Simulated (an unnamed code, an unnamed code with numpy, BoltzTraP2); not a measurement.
# Strain and the band edges of K3SeCl (invented, antiperovskite type), part 2 of 2

Aim: how do the band edges of K3SeCl (invented, antiperovskite type) move and split under small strains? The cell was relaxed beforehand at this level; its volume lies 21.8 % under that of the starting entry.

unnamed code; DFT PBE, scalar-relativistic, plane waves, PAW.

So far. Step 6 (Strained cell: along z, +0.5 %): At this level the gap is 1.82 eV on the k-mesh of the self-consistent run, which can miss the band edges. Step 7 (Strained cell: along z, -0.5 %): The run ends at a pressure of 0.06 GPa.

## (8) Strained cell: shear along [111], +0.5 % (continued)

From the run's Fermi level; bands 1 to 25 are filled. Levels at the listed points:

| k1 | k2 | k3 | band 23 (eV) | band 24 (eV) | band 25 (eV) | band 26 (eV) | band 27 (eV) | band 28 (eV) |
| --- | --- | --- | --- | --- | --- | --- | --- | --- |
| 0 | 0 | 0 | -0.9229 | -0.9127 | -0.9127 | 0.9127 | 3.227 | 3.227 |
| 0 | 0 | 0 | -0.9229 | -0.9127 | -0.9127 | 0.9127 | 3.227 | 3.227 |

The run ends at a pressure of 0.00 GPa.

## (9) Strained cell: shear along [111], -0.5 %

The opposite sign, so that central differences cancel the even orders.

The cell differs from the one that the last finished run ended in (α 89.4 → 90.6°, β 89.4 → 90.6°, γ 89.4 → 90.6°).

File input.yaml:

```yaml
crystal:
  lattice:
    - [6.1907372348, -0.0309536862, -0.0309536862]
    - [-0.0309536862, 6.1907372348, -0.0309536862]
    - [-0.0309536862, -0.0309536862, 6.1907372348]
  atoms:
    - { symbol: Cl, position: [0.0, 0.0, 0.0] }
    - { symbol: Se, position: [0.5, 0.5, 0.5] }
    - { symbol: K, position: [0.5, 0.5, 0.0] }
    - { symbol: K, position: [0.5, 0.0, 0.5] }
    - { symbol: K, position: [0.0, 0.5, 0.5] }
kpoints:
  mp_grid: { grid: [4, 4, 4] }
hamiltonian:
  xc: pbe
scf:
  occupations: { method: gaussian, width: 0.01 }
  n_extra_bands: 9
output:
  forces: true
  stress: true
  eigenvalues: true
  eigenstates: { kpoints: [[0.0, 0.0, 0.0], [0.0, 0.0, 0.0]] }
  write_potential: true
  volumetric_format: npy
```

The run is started by

```sh
$ dft run input.yaml --threads 4 --pin off --max-ram 9216MiB --backend cpu --events-out ev --progress --plain --runs-dir out
```

Numbers of over 12 decimals in the logs are rounded to 6 here.

Log:

```text
[...]
Crystal: 5 atoms, lattice volume = 237.244 Å³
Basis set: ecut = 420 eV, 4649 PW (Γ), exchange–correlation on 90×90×90 points (8 copies of the dense FFT grid, shifted against one another)
Bands: 34, of which v1, the nominal top of the filled ones, is band 25 counted from 1 (24 counted from 0)
Symmetry: 12 space group operations
[...]
k-points: 13 of 64
[...]
k-point 0: bands = [... 21 lower, -0.3017, 1.1502, 1.1502, 1.1608, 2.9825, 5.2969, 5.2969, 5.9872, ... 5 higher]
  k-point 1: bands = [... 21 lower, -0.2995, 0.7703, 1.1136, 1.1195, 3.4524, 5.2617, 5.5825, 6.1135, ... 5 higher]
  k-point 2: bands = [... 21 lower, -0.2972, 0.4532, 1.0779, 1.0825, 4.4294, 4.4438, 6.0814, 6.2723, ... 5 higher]
  k-point 12: bands = [... 21 lower, -0.3525, 0.3828, 0.3828, 0.4087, 5.8371, 5.8864, 5.8864, 5.9637, ... 5 higher]
[key lines of the parts left out:]
SCF converged after 6 iterations
Free energy (F): -11168.034324 eV
Fermi energy:    2.071670 eV
P = ⅓ Tr σ = 0.0005 GPa (0.005 kbar)
```

The job ended after 1.5 s (4 threads of Intel Xeon Platinum 8488C (Sapphire Rapids), shared host; peak memory 0.65 GiB; 5.1 s of CPU time).

From the run's Fermi level; bands 1 to 25 are filled. Levels at the listed points:

| k1 | k2 | k3 | band 23 (eV) | band 24 (eV) | band 25 (eV) | band 26 (eV) | band 27 (eV) | band 28 (eV) |
| --- | --- | --- | --- | --- | --- | --- | --- | --- |
| 0 | 0 | 0 | -0.9215 | -0.9215 | -0.9108 | 0.9108 | 3.225 | 3.225 |
| 0 | 0 | 0 | -0.9215 | -0.9215 | -0.9108 | 0.9108 | 3.225 | 3.225 |

The run ends at a pressure of 0.00 GPa.

## (10) Deformation potentials

Levels of different cells share no zero. Differences between bands need none; single edges are taken against the potential at the nuclei and a deep semicore band.

This step: DFT PBE, scalar-relativistic, plane waves, PAW (unnamed code with numpy post-processing).

This step gave:

| Property | Result |
| --- | --- |
| bulk modulus | 10.7 GPa |
| conduction volume potential | -0.071 eV, from the deepest semicore band |
| valence volume potential | 0.071 eV, from the deepest semicore band |
| C11 | 29.1 GPa |
| C12 | 1.5 GPa |
| C44 | 2.6 GPa |
| shear deformation potential b | -0.973 eV (Bir-Pikus, valence band at Γ) |
| shear deformation potential d | -0.401 eV (Bir-Pikus, valence band at Γ) |
| effective acoustic potentials | 0.07, 1.71 eV, electrons and holes, as the scattering model takes them: the volume part, with a shear part where a uniaxial potential or b and d were obtained; below cubic symmetry the r.m.s. over the strain directions that were run, each counted once |
| volume deformation potential of the gap | -0.141 eV, dE_gap/dlnV |
| pressure coefficient of the gap | 13.2 meV/GPa |

Central differences at +-0.005; hydro per unit volume strain; trig: xy = yz = xz; mean over a degenerate set; potential at the nuclei: smooth potential under a Gaussian of 0.2 Å, mean over atoms; neither reference gives absolute potentials. Deformation, by row:

| strain | band | point | kx (Å⁻¹) | ky (Å⁻¹) | kz (Å⁻¹) | dE/d(strain), from the electrostatic potential at the nuclei (eV) | the same from the deepest semicore band (eV) | lowest branch less the mean (eV) | highest branch less the mean (eV) |
| --- | --- | --- | --- | --- | --- | --- | --- | --- | --- |
| hydro | conduction | Γ | 0 | 0 | 0 | 0.359 | -0.071 | - | - |
| hydro | valence | Γ | 0 | 0 | 0 | 0.5 | 0.071 | 0 | 0 |
| zz | conduction | Γ | 0 | 0 | 0 | 0.34 | -0.065 | - | - |
| zz | valence | Γ | 0 | 0 | 0 | 0.489 | 0.084 | -1.945 | 0.973 |
| trig | conduction | Γ | 0 | 0 | 0 | 0.001 | -0.004 | - | - |
| trig | valence | Γ | 0 | 0 | 0 | -0.002 | -0.008 | -1.388 | 0.694 |

One per cent more volume, by uniform scaling, moves the gap of 1.83 eV by -1 meV.

## (11) Outcome

```
bulk modulus                            : 10.7 GPa
conduction volume potential             : -0.071 eV, from the deepest semicore band
valence volume potential                : 0.071 eV, from the deepest semicore band
C11                                     : 29.1 GPa
C12                                     : 1.5 GPa
C44                                     : 2.6 GPa
shear deformation potential b           : -0.973 eV (Bir-Pikus, valence band at Γ)
shear deformation potential d           : -0.401 eV (Bir-Pikus, valence band at Γ)
effective acoustic potentials           : 0.07, 1.71 eV, electrons and holes, as the scattering model takes them: the volume part, with a shear part where a uniaxial potential or b and d were obtained; below cubic symmetry the r.m.s. over the strain directions that were run, each counted once
volume deformation potential of the gap : -0.141 eV, dE_gap/dlnV
pressure coefficient of the gap         : 13.2 meV/GPa
```

What this shows: The gap changes by -0.14 eV per unit of uniform volume strain, and by 13 meV per GPa of hydrostatic pressure. The gap hardly moves with uniform scaling of the cell. Differences between bands need no reference. Shifts of a single edge depend on the reference, and neither one used here is absolute. Spin–orbit coupling is left out, which can shift and split bands of the heavier elements. The structure was built on a prototype and is not known to exist; its stability against other structures was not tested. A zone-centre mode is imaginary: this structure is unstable and would distort.

[Launcher and loader lines and one remark on files are left out of these logs.]

[Logs are printed without paths, hosts, clocks, repeated set-up lines and the standing remarks that a program may print on its own settings, such as how far it seeks lower states.]

[Hosts, paths, dates, database ids (printed as entryN), source tags and the programs' standing remarks are cut or masked in the printed files.]
